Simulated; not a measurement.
## Magnetic state of 1 ML Ni on Rh(001), 1 substrate layers from several starts

Aim: find out whether 1 ML Ni on Rh(001), 1 substrate layers carries moments, and which collinear order costs least.

Calculated with an electronic-structure code; PBE; plane-wave spin-polarised DFT, collinear, PAW, self-consistent single point; PAW set soft_1.

Most raw output is cut from this account.

### Step 1. Starting point

The cell holds 2 atoms: 1 Rh and 1 Ni. Cell: a = 2.684 Å, b = 2.684 Å, c = 15.751 Å, α = 90.0°, β = 90.0°, γ = 90.0°. pseudomorphic film on a typed substrate lattice, hard-sphere layer spacings, unrelaxed, 14 A of vacuum. Vacuum lies along c.

### Step 2. Run 1 (ferro +)

A self-consistent run from these starting moments shows which magnetic state they lead to.

All moments start parallel, the simplest order.

The input, input.yaml:

```yaml
crystal:
  lattice:
    - [2.683965, 0.0, 0.0]
    - [0.0, 2.683965, 0.0]
    - [0.0, 0.0, 15.750657]
  atoms:
    - { symbol: Rh, position: [0.0, 0.0, 0.444426] }
    - { symbol: Ni, position: [0.5, 0.5, 0.555574], spin: 1.0 }
magnetization:
  spin_polarized: true
kpoints:
  mp_grid: { grid: [14, 14, 1] }
hamiltonian:
  xc: pbe
  pseudopotentials: { kind: paw, paw: { folder: soft_1 } }
scf:
  occupations: { method: fermi_dirac, width: 0.05 }
  lower_state_search: "off"
checkpoint:
  write: ground.run
  compress: false
  write_wavefunctions: false
  write_every: 100000
```

On the command line:

```console
dft run input.yaml --threads 4 --pin off --max-ram 8192MiB --backend cpu --events-out ev --progress --plain --runs-dir out
```

It took 14 s on 4 threads of Arm Neoverse V1, shared host; peak memory 0.49 GiB; 54 s of CPU time.

Site moment by atom:

| atom | site moment (μB) |
| --- | --- |
| Rh1 | 0.925 |
| Ni2 | 0.909 |

The run ends ferromagnetic, with moments up to 0.925 μB.

### Step 3. Start 2: antiferro q=(1/2,1/2,0) +−

Wavevectors q are in fractions of the reciprocal vectors of the first cell as typed.

Now an order with opposed moments, at the same cutoff and smearing.

The cell is doubled to 4 atoms to hold this order.

input.yaml, the sections that differ from step 2:

```yaml
crystal:
  lattice:
    - [5.36793, 0.0, 0.0]
    - [2.683965, 2.683965, 0.0]
    - [0.0, 0.0, 15.750657]
  atoms:
    - { symbol: Rh, position: [0.0, 0.0, 0.444426] }
    - { symbol: Rh, position: [0.5, 0.0, 0.444426] }
    - { symbol: Ni, position: [0.0, 0.5, 0.555574], spin: 1.0 }
    - { symbol: Ni, position: [0.5, 0.5, 0.555574], spin: -1.0 }
kpoints:
  mp_grid: { grid: [7, 14, 1] }
# magnetization, hamiltonian, scf, checkpoint: as in step 2
```

Run time: 18 s. Hardware: 4 threads; peak memory 0.64 GiB.

Site moment by atom:

| atom | site moment (μB) |
| --- | --- |
| Rh1 | 0.000 |
| Rh2 | 0.000 |
| Ni3 | 0.413 |
| Ni4 | -0.413 |

The run ends antiferromagnetic, with moments up to 0.413 μB, 30.2 meV an atom above the first run in free energy.

### Step 4. Order 3, typed as antiferro q=(0,1/2,0) +−

The density is converged from the given moments; the state reached depends on that start.

This order needs a doubled cell of 4 atoms.

This run holds the same structure in another cell (a 5.368 → 2.684 Å, b 3.796 → 5.368 Å, γ 45.0 → 90.0°).

input.yaml, the sections that differ from step 3:

```yaml
crystal:
  lattice:
    - [2.683965, 0.0, 0.0]
    - [0.0, 5.36793, 0.0]
    - [0.0, 0.0, 15.750657]
  atoms:
    - { symbol: Rh, position: [0.0, 0.0, 0.444426] }
    - { symbol: Rh, position: [0.0, 0.5, 0.444426] }
    - { symbol: Ni, position: [0.5, 0.25, 0.555574], spin: 1.0 }
    - { symbol: Ni, position: [0.5, 0.75, 0.555574], spin: -1.0 }
kpoints:
  mp_grid: { grid: [14, 7, 1] }
# magnetization, hamiltonian, scf, checkpoint: as in step 3
```

Wall time 20 s (4 threads); peak memory 0.72 GiB; 73 s of CPU time.

Site moment by atom:

| atom | site moment (μB) |
| --- | --- |
| Rh1 | 0.000 |
| Rh2 | 0.000 |
| Ni3 | 0.372 |
| Ni4 | -0.372 |

The run ends antiferromagnetic, with moments up to 0.372 μB, 30.3 meV an atom above the first run in free energy.

### Step 5. Ranking

Lowest of the starts tried; no proof of the ground state. Ranking, by row:

| typed order | final state | order kept | energy over the lowest (meV an atom) | energy (meV a magnetic atom) | largest moment (μB) | net moment (μB a cell) | atoms |
| --- | --- | --- | --- | --- | --- | --- | --- |
| ferro + | ferromagnetic | yes | 0 | 0 | 0.925 | 1.861 | 2 |
| antiferro q=(1/2,1/2,0) +- | antiferromagnetic | yes | 30.21 | 60.41 | 0.413 | 0 | 4 |
| antiferro q=(0,1/2,0) +- | antiferromagnetic | yes | 30.27 | 60.53 | 0.372 | 0 | 4 |

### Step 6. Results

```
lowest state found                : ferromagnetic (typed ferro +)
largest site moment in that state : 0.925 μB
net moment a cell in that state   : 1.86 μB
next state                        : antiferromagnetic, 60.4 meV a magnetic atom higher
```

**Reading.** Of the runs that finished, the ferromagnetic state from the start «ferro +» lies lowest, with moments up to 0.925 μB, 60 meV a magnetic atom below the next, an antiferromagnetic state. The moment on Ni2 and its copies runs from 0.37 to 0.909 μB over the orders, so it hangs on the order, and a model of rigid spins is rough.

Caveats: Only free energies at a smearing of 0.05 eV are compared; with states at the Fermi level the differences shift at zero width. Only the starts of this study were tried; further patterns, canted and longer-period orders are not in the ranking. The self-consistent state leaves out spin–orbit coupling, though moments sit on 4d or 5d atoms. The program's own search for lower states was off in the run that this rests on.

[Logs and program files are shortened in this print: banners, set-up blocks, solver, clock and traceback lines can be left out without a mark of their own.]

[Logs are printed without paths, hosts, clocks, repeated set-up lines and the standing remarks that a program may print on its own settings, such as how far it seeks lower states.]

[Hosts, paths, dates, database ids (printed as entryN), source tags and the programs' standing remarks are cut or masked in the printed files.]

[Where a cell is said to come from a database of computed structures, the database is the Materials Project.]
